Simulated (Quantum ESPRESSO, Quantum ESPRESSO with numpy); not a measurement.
# Carriers in C, part 5 of 5

Aim: where do the bands of C have their extrema, how heavy are electrons and holes, and what Seebeck coefficient follows?

Quantum ESPRESSO 7.5; DFT PBEsol, scalar-relativistic, plane waves, GBRV ultrasoft pseudopotentials.

So far. Step 4 (Ground state): At this level the gap is 4.07 eV on the k-mesh of the self-consistent run, which can miss the band edges. Step 6 (Bands along a path): On this path the gap is indirect, 4.04 eV, with the valence top at Γ and the conduction bottom between Γ and X. The least direct gap is 5.57 eV. The relaxed cell has a = 3.554 Å (conventional setting).

## 9. Curvature at the band edges

Central differences along 13 directions give the curvature at each extremum. Two step lengths are used, which the caption names.

Contents of bands.in:

```
&CONTROL
  verbosity = 'high'
  calculation = 'bands'
  prefix      = 'x'
  outdir      = './tmp'
  pseudo_dir  = './pseudo'
/
&SYSTEM
  nbnd = 12
  ibrav       = 0
  nat         = 2
  ntyp        = 1
  ecutwfc     = 45.0
  ecutrho     = 270.0
  occupations = 'fixed'
/
&ELECTRONS
  diago_full_acc = .true.
  diago_thr_init = 1.0d-9
  conv_thr         = 1.0d-12
  mixing_beta      = 0.7
  electron_maxstep = 100
/
ATOMIC_SPECIES
 C      12.0110  C.upf
CELL_PARAMETERS angstrom
     0.000000000    1.777041141    1.777041141
     1.777041141    0.000000000    1.777041141
     1.777041141    1.777041141    0.000000000
ATOMIC_POSITIONS crystal
 C      0.000000000   0.000000000   0.000000000
 C      0.250000000   0.250000000   0.250000000
K_POINTS crystal
 106
   0.000000000  0.367324151  0.367324151 1
   0.000000000  0.378637147  0.378637147 1
   0.011312995  0.367324151  0.378637147 1
   0.011312995  0.378637147  0.367324151 1
   0.007999496  0.375323647  0.383323143 1
  -0.007999496  0.375323647  0.367324151 1
   0.007999496  0.383323143  0.375323647 1
  -0.007999496  0.367324151  0.375323647 1
      [... 98 more points cut here ...]
```

On the command line:

```
> OMP_NUM_THREADS=1 mpirun -n 8 pw.x -nk 8 -in bands.in > bands.out
```

What it wrote:

```text
[banner, memory and clock lines left out]
Program PWSCF v.7.5

     Atomic positions and unit cell read from directory:
     ./tmp/x.save/

     Message from routine setup:
     using ibrav=0 with symmetry is DISCOURAGED, use correct ibrav instead

     G-vector sticks info

     bravais-lattice index     =            0
     lattice parameter (alat)  =       4.7491  a.u.
     unit-cell volume          =      75.7389 (a.u.)^3
     number of atoms/cell      =            2
     number of atomic types    =            1
     number of electrons       =         8.00
     number of Kohn-Sham states=           12
     kinetic-energy cutoff     =      45.0000  Ry
     charge density cutoff     =     270.0000  Ry
     Exchange-correlation= SLA  PW   PSX  PSC
                           (   1   4  10   8   0   0   0)

     celldm(1)=   4.749100  celldm(2)=   0.000000  celldm(3)=   0.000000
     celldm(4)=   0.000000  celldm(5)=   0.000000  celldm(6)=   0.000000

     crystal axes: (cart. coord. in units of alat)
               a(1) = (   0.000000   0.707107   0.707107 )
               a(2) = (   0.707107   0.000000   0.707107 )
               a(3) = (   0.707107   0.707107   0.000000 )

     reciprocal axes: (cart. coord. in units 2 pi/alat)
               b(1) = ( -0.707107  0.707107  0.707107 )
               b(2) = (  0.707107 -0.707107  0.707107 )
               b(3) = (  0.707107  0.707107 -0.707107 )

     PseudoPot. # 1 for C  read from file:
     ./pseudo/C.upf
     Pseudo is Ultrasoft + core correction, Zval =  4.0
     Using radial grid of  721 points,  4 beta functions with:
                l(1) =   0
                l(2) =   0
                l(3) =   1
                l(4) =   1
     Q(r) pseudized with  8 coefficients,  rinner =    1.100   1.100   1.100

     atomic species   valence    mass     pseudopotential
     C                 4.00    12.01100     C ( 1.00)

     48 Sym. Ops., with inversion, found (24 have fractional translation)

   Cartesian axes

     site n.     atom                  positions (alat units)
         1        C      tau(   1) = (   0.0000000   0.0000000   0.0000000  )
         2        C      tau(   2) = (   0.3535534   0.3535534   0.3535534  )

   Crystallographic axes

     site n.     atom                  positions (cryst. coord.)
         1        C      tau(   1) = (  0.0000000  0.0000000  0.0000000  )
         2        C      tau(   2) = (  0.2500000  0.2500000  0.2500000  )

     number of k points=   106
                       cart. coord. in units 2pi/alat
        k(    1) = (   0.5194748   0.0000000  -0.0000000), wk =   0.0188679
        k(    2) = (   0.5354738   0.0000000  -0.0000000), wk =   0.0188679
        k(    3) = (   0.5194748   0.0159990  -0.0000000), wk =   0.0188679
        k(    4) = (   0.5194748  -0.0000000   0.0159990), wk =   0.0188679
        k(    5) = (   0.5307878   0.0113130  -0.0000000), wk =   0.0188679
        k(    6) = (   0.5307878  -0.0113130  -0.0000000), wk =   0.0188679
        [...]

                       cryst. coord.
        k(    1) = (   0.0000000   0.3673242   0.3673242), wk =   0.0188679
        k(    2) = (  -0.0000000   0.3786371   0.3786371), wk =   0.0188679
        k(    3) = (   0.0113130   0.3673242   0.3786371), wk =   0.0188679
        k(    4) = (   0.0113130   0.3786371   0.3673242), wk =   0.0188679
        k(    5) = (   0.0079995   0.3753236   0.3833231), wk =   0.0188679
        k(    6) = (  -0.0079995   0.3753236   0.3673242), wk =   0.0188679
        [...]

     Dense  grid:     5769 G-vectors     FFT dimensions: (  32,  32,  32)

     Smooth grid:     3119 G-vectors     FFT dimensions: (  24,  24,  24)

     Dynamical RAM for                 wfc:       0.07 MB

     Dynamical RAM for     wfc (w. buffer):       0.07 MB

     Dynamical RAM for           str. fact:       0.09 MB

     Dynamical RAM for           local pot:       0.00 MB

     Dynamical RAM for          nlocal pot:       0.09 MB

     Dynamical RAM for                qrad:       0.38 MB

     Dynamical RAM for          rho,v,vnew:       1.01 MB

     Dynamical RAM for           G-vectors:       0.35 MB

     Dynamical RAM for          h,s,v(r/c):       0.03 MB

     Dynamical RAM for          <psi|beta>:       0.00 MB

     Dynamical RAM for                 psi:       0.14 MB

     Dynamical RAM for                hpsi:       0.14 MB

     Dynamical RAM for                spsi:       0.14 MB

     Dynamical RAM for      wfcinit/wfcrot:       0.14 MB

     Dynamical RAM for           addusdens:       0.57 MB

     The potential is recalculated from file :
     ./tmp/x.save/charge-density

     Starting wfcs are    8 randomized atomic wfcs +    4 random wfcs

     Band Structure Calculation
     Davidson diagonalization with overlap

     Computing kpt #:     1  of    14 on this pool

     Computing kpt #:     2  of    14 on this pool

     Computing kpt #:     3  of    14 on this pool

     Computing kpt #:     4  of    14 on this pool

     Computing kpt #:     5  of    14 on this pool

     Computing kpt #:     6  of    14 on this pool

     Computing kpt #:     7  of    14 on this pool

     Computing kpt #:     8  of    14 on this pool

     Computing kpt #:     9  of    14 on this pool

     Computing kpt #:    10  of    14 on this pool

     Computing kpt #:    11  of    14 on this pool

     Computing kpt #:    12  of    14 on this pool

     Computing kpt #:    13  of    14 on this pool

     Computing kpt #:    14  of    14 on this pool

     ethr =  1.00E-09,  avg # of iterations = 26.6

     End of band structure calculation

          k = 0.5195 0.0000-0.0000 (   387 PWs)   bands (ev):

    -3.2251   5.1738   7.7580   7.7580  17.5576  20.2862  28.5609  28.5609
    35.4395  36.8902  46.5011  47.7690

          k = 0.5355 0.0000-0.0000 (   387 PWs)   bands (ev):

    -2.9285   4.7850   7.6547   7.6547  17.5615  20.0329  28.8370  28.8370
    35.5881  36.9477  46.8986  47.5580

          k = 0.5195 0.0160-0.0000 (   387 PWs)   bands (ev):

    -3.2207   5.1704   7.7445   7.7546  17.5789  20.3038  28.5400  28.5613
    35.4445  36.8757  46.3841  47.7534

          k = 0.5195-0.0000 0.0160 (   387 PWs)   bands (ev):

    -3.2207   5.1704   7.7445   7.7546  17.5789  20.3038  28.5400  28.5613
    35.4445  36.8757  46.3841  47.7534

     [... levels at further points cut ...]
          k = 0.0069-0.0069-0.0069 (   387 PWs)   bands (ev):

    -8.1276  13.5024  13.5175  13.5175  19.0969  19.0969  19.1034  27.1527
    32.6324  40.0060  40.0060  40.8862

     XML data file, pseudopotentials, collected wavefunctions
```

Wall time 1.4 s (8 MPI ranks of Arm Neoverse V1, shared host); peak memory 0.08 GiB.

Numbers from this step:

- gap: 4.035 eV
- least direct gap at the extrema: 5.568 eV

Principal masses from central differences at 0.008 and 0.03 1/Å; none where several bands meet, where no mass tensor could be fitted or where the gap at the point is too small for a parabola; 0.04 and 0.08 1/Å away from Γ, extrapolated to zero step, since the plane-wave count jumps with k. Band extrema:

```csv
band,point,k1,k2,k3,valleys in the zone,degeneracy,E - E_VBM (eV),direct gap there (eV),m1 (m_e),m2 (m_e),m3 (m_e),DOS mass of one valley (m_e),conductivity mass (m_e),non-parabolicity (1/eV)
conduction,Γ-X 0.73,0,0.3673,0.3673,6,1,4.035,9.8,0.286,0.286,1.62,0.51,0.394,-
valence,Γ,0,0,0,1,3,0,5.568,-,-,-,-,-,-
```

Cartesian directions of the cell. Directional masses, by row:

```csv
band,point,branch from the edge,offset from the edge (eV),m along 100 (m_e),m along 010 (m_e),m along 001 (m_e),m along 110 (m_e),m along 101 (m_e),m along 011 (m_e),m along 111 (m_e)
conduction,Γ-X 0.73,1,0,1.62,0.286,0.286,0.486,0.486,0.286,0.394
valence,Γ,1,0,0.523,0.523,0.523,2.1,2.1,2.1,0.68
valence,Γ,2,0,0.289,0.289,0.289,0.289,0.289,0.289,0.68
valence,Γ,3,0,0.289,0.289,0.289,0.204,0.204,0.204,0.17
```

The band alignment (eV, zero at the valence-band maximum):

```csv
,energy (eV)
conduction Γ-X 0.73,4.04
valence Γ,0.00
valence Γ,0.00
valence Γ,0.00
```

The refined gap is 4.035 eV, 33 meV under the value on the ground-state mesh, which misses an extremum. The valence top is threefold here, which spin–orbit coupling would split.

## 10. Boltzmann transport at constant relaxation time

Boltzmann transport with one relaxation time: doping only moves the chemical potential, and τ drops out of the Seebeck and Hall coefficients.

This step: DFT PBEsol, scalar-relativistic, plane waves, GBRV ultrasoft pseudopotentials (Quantum ESPRESSO with numpy post-processing).

Numbers from this step:

```yaml
hole_density_of_states_mass_at_300_k: 0.996 m_e, all valleys
electron_density_of_states_mass_at_300_k: 1.41 m_e, all valleys; rough where light
gap_used: 4.035 eV
```

Rigid bands, constant relaxation time; rows that the mesh does not resolve are left out; x, y and z agree. Transport, by row, the first 40 of 45 rows:

```csv
T (K),"doping (cm^-3, + holes)",mu - E_VBM (eV),S x (uV/K),sigma/tau x (1/(Ω m s)),kappa_e/tau x (W/(m K s)),S² sigma/tau x (W/(m K² s)),"R_H, B along z (cm³/C)",Lorenz number (1e-8 V²/K²),conductivity mass (m_e),minority/majority carriers,mean S with tau ~ 1/DOS (uV/K)
300,-1.00e21,4.245,-52.4,6.47e19,4.53e14,1.77e11,-0.00534,2.34,0.436,1.20e-73,-34.4
300,-3.00e19,4.031,-279.2,2.04e18,1.11e13,1.59e11,-0.181,1.82,0.415,1.60e-68,-242.5
300,-1.00e19,4,-371.9,6.78e17,3.65e12,9.38e10,-0.545,1.79,0.415,1.60e-67,-333.4
300,-3.00e18,3.967,-475,2.04e17,1.09e12,4.59e10,-1.82,1.78,0.415,1.90e-66,-435.8
300,-1.00e18,3.939,-569.4,6.79e16,3.62e11,2.20e10,-5.45,1.78,0.415,1.70e-65,-530
300,-1.00e17,3.879,-767.8,6.79e15,3.62e10,4.00e9,-54.5,1.78,0.415,1.70e-63,-728.3
300,1.00e17,0.1426,689.2,6.42e15,3.85e10,3.05e9,69.9,2,0.439,1.70e-63,644.5
300,1.00e18,0.0827,490.9,6.43e16,3.87e11,1.55e10,6.98,2,0.438,1.70e-65,446.2
300,3.00e18,0.0535,396.6,1.94e17,1.17e12,3.04e10,2.32,2.02,0.437,1.80e-66,351.6
300,1.00e19,0.0194,294.3,6.51e17,4.02e12,5.64e10,0.691,2.06,0.433,1.40e-67,248.3
300,3.00e19,-0.0172,205.1,1.98e18,1.29e13,8.34e10,0.228,2.18,0.426,1.20e-68,155.3
300,3.00e20,-0.1417,94.7,1.77e19,1.28e14,1.59e11,0.0233,2.42,0.478,9.50e-72,28.6
300,1.00e21,-0.2643,46.6,5.68e19,3.93e14,1.23e11,0.00634,2.3,0.496,2.50e-74,38.1
600,-1.00e21,4.234,-98.7,6.42e19,8.30e14,6.25e11,-0.00532,2.16,0.439,2.10e-37,-68.7
600,-3.00e20,4.105,-176.5,1.98e19,2.33e14,6.16e11,-0.0179,1.97,0.428,8.60e-36,-139.5
600,-1.00e20,4.027,-262.8,6.64e18,7.47e13,4.59e11,-0.054,1.87,0.424,1.20e-34,-223.5
600,-3.00e19,3.958,-363.7,2.00e18,2.20e13,2.64e11,-0.18,1.84,0.423,1.50e-33,-323.2
600,-1.00e19,3.899,-457.5,6.67e17,7.29e12,1.40e11,-0.541,1.82,0.423,1.40e-32,-416.6
600,-3.00e18,3.836,-561,2.00e17,2.18e12,6.30e10,-1.8,1.82,0.423,1.60e-31,-520
600,-1.00e18,3.779,-655.6,6.67e16,7.28e11,2.87e10,-5.41,1.82,0.422,1.40e-30,-614.5
600,-1.00e17,3.66,-854,6.67e15,7.27e10,4.86e9,-54.1,1.82,0.422,1.40e-28,-812.9
600,1.00e17,0.3441,807.1,6.21e15,8.23e10,4.05e9,68.5,2.21,0.454,1.40e-28,725.2
600,1.00e18,0.2248,608.8,6.21e16,8.23e11,2.30e10,6.85,2.21,0.454,1.40e-30,526.9
600,3.00e18,0.1676,514.5,1.86e17,2.47e12,4.93e10,2.28,2.21,0.454,1.60e-31,432.5
600,1.00e19,0.1039,412.1,6.20e17,8.23e12,1.05e11,0.684,2.21,0.454,1.40e-32,329.7
600,3.00e19,0.043,321.1,1.85e18,2.46e13,1.91e11,0.228,2.21,0.456,1.40e-33,237.9
600,1.00e20,-0.032,229.5,6.08e18,8.04e13,3.20e11,0.0681,2.2,0.464,9.80e-35,145.8
600,3.00e20,-0.1172,158.7,1.76e19,2.23e14,4.43e11,0.0223,2.11,0.481,6.30e-36,91
600,1.00e21,-0.2587,86.3,5.67e19,7.16e14,4.22e11,0.00615,2.1,0.497,1.20e-37,64.5
900,-1.00e21,4.215,-136.6,6.34e19,1.17e15,1.18e12,-0.00528,2.05,0.445,4.10e-25,-99
900,-3.00e20,4.066,-224.3,1.94e19,3.35e14,9.77e11,-0.0178,1.92,0.435,9.30e-24,-182.4
900,-1.00e20,3.964,-314,6.52e18,1.09e14,6.42e11,-0.0536,1.87,0.432,1.00e-22,-270.6
900,-3.00e19,3.865,-416,1.96e18,3.25e13,3.39e11,-0.179,1.84,0.431,1.30e-21,-372
900,-1.00e19,3.778,-510.1,6.54e17,1.08e13,1.70e11,-0.536,1.84,0.431,1.20e-20,-466
900,-3.00e18,3.684,-613.7,1.96e17,3.24e12,7.39e10,-1.79,1.84,0.431,1.30e-19,-569.5
900,-1.00e18,3.598,-708.3,6.54e16,1.08e12,3.28e10,-5.36,1.84,0.431,1.20e-18,-664.1
900,-1.00e17,3.42,-906.7,6.54e15,1.08e11,5.38e9,-53.6,1.84,0.431,1.20e-16,-862.5
900,1.00e17,0.5742,874.8,5.95e15,1.07e11,4.56e9,66.3,1.99,0.473,1.20e-16,793
900,1.00e18,0.3955,676.5,5.95e16,1.07e12,2.72e10,6.63,1.99,0.473,1.20e-18,594.7
900,3.00e18,0.31,582,1.78e17,3.20e12,6.05e10,2.21,1.99,0.474,1.30e-19,500.3
```

Mean of the diagonal. Seebeck coefficient against p-type doping:

```csv
p-type doping (cm^-3),300 K (μV/K),600 K (μV/K),900 K (μV/K)
1.0e17,689,807,875
1.0e18,491,609,676
3.0e18,397,514,582
1.0e19,294,412,479
3.0e19,205,321,386
1.0e20,-,230,287
3.0e20,94.7,159,203
1.0e21,46.6,86.3,118
```

Density of states against energy, zero at the valence-band maximum; read off at these points:

energy (eV), density of states (states/eV/cell) and a bar:
```
    -1.50      0.214 #################
    -1.25      0.182 ##############
    -1.00      0.154 ############
    -0.75      0.138 ###########
    -0.50      0.087 #######
    -0.25      0.068 #####
     0.00      0.004 
     0.25      0.000 
     0.50      0.000 
     0.75      0.000 
     1.00      0.000 
     1.25      0.000 
     1.50      0.000 
     1.75      0.000 
     2.00      0.000 
     2.25      0.000 
     2.50      0.000 
     2.75      0.000 
     3.00      0.000 
     3.25      0.000 
     3.50      0.000 
     3.75      0.000 
     4.00      0.000 
     4.25      0.086 #######
     4.50      0.123 ##########
     4.75      0.211 ################
     5.00      0.268 #####################
     5.25      0.333 ##########################
     5.50      0.385 ##############################
```

Settings: bands on 18×18×18 points, 1247 star functions (5 a point), sums on 108×108×108; no shift of the gap.

The thermal density-of-states mass of electrons, 1.4 mₑ, differs from 1.7 mₑ from the curvature and the valley count: the parabola holds only over less than kT, as along a flat, narrow band, or the sum near the edge is coarse.

## 11. Outcome

```
gap                                                      : 4.035 eV, indirect
valence-band maximum                                     : Γ
conduction-band minimum                                  : Γ–X at 0.73
electron masses (mₑ)                                     : 0.286, 0.286, 1.62
electron valleys                                         : 6
hole masses along [100], from the top branch down (mₑ)   : 0.523, 0.289, 0.289
hole masses along [111], from the top branch down (mₑ)   : 0.68, 0.68, 0.17
Seebeck coefficient at 300 K, n-type 1e19 cm⁻³ (x, y, z) : -372, -372, -372 µV/K
Seebeck coefficient at 300 K, p-type 1e19 cm⁻³ (x, y, z) : 294, 294, 294 µV/K
```

**Reading.** C has an indirect gap of 4.04 eV at this level, from Γ to Γ–X at 0.73, with conductivity masses of 0.39 mₑ (from the curvature) for electrons and 0.44 mₑ (thermal average) for holes. The conduction valley is strongly anisotropic: its heaviest mass is 5.7 times its lightest. The valence top is 3-fold degenerate, so holes have several branches whose masses depend on direction. Between 1e17 and 1e18 cm⁻³ the Seebeck coefficient of holes falls by 198 µV/K, the (k/e) ln 10 = 198 µV/K a decade of a non-degenerate gas. Semilocal functionals usually give gaps that are too small, and light masses that are too light along with them. Without spin–orbit coupling the valence top is threefold; the coupling would split off one band and change the heavy-hole masses.

[Launcher and loader lines and one remark on files are left out of these logs.]

[Logs are printed without paths, hosts, clocks, repeated set-up lines and the standing remarks that a program may print on its own settings, such as how far it seeks lower states.]

[Hosts, paths, dates, database ids (printed as entryN), source tags and the programs' standing remarks are cut or masked in the printed files.]
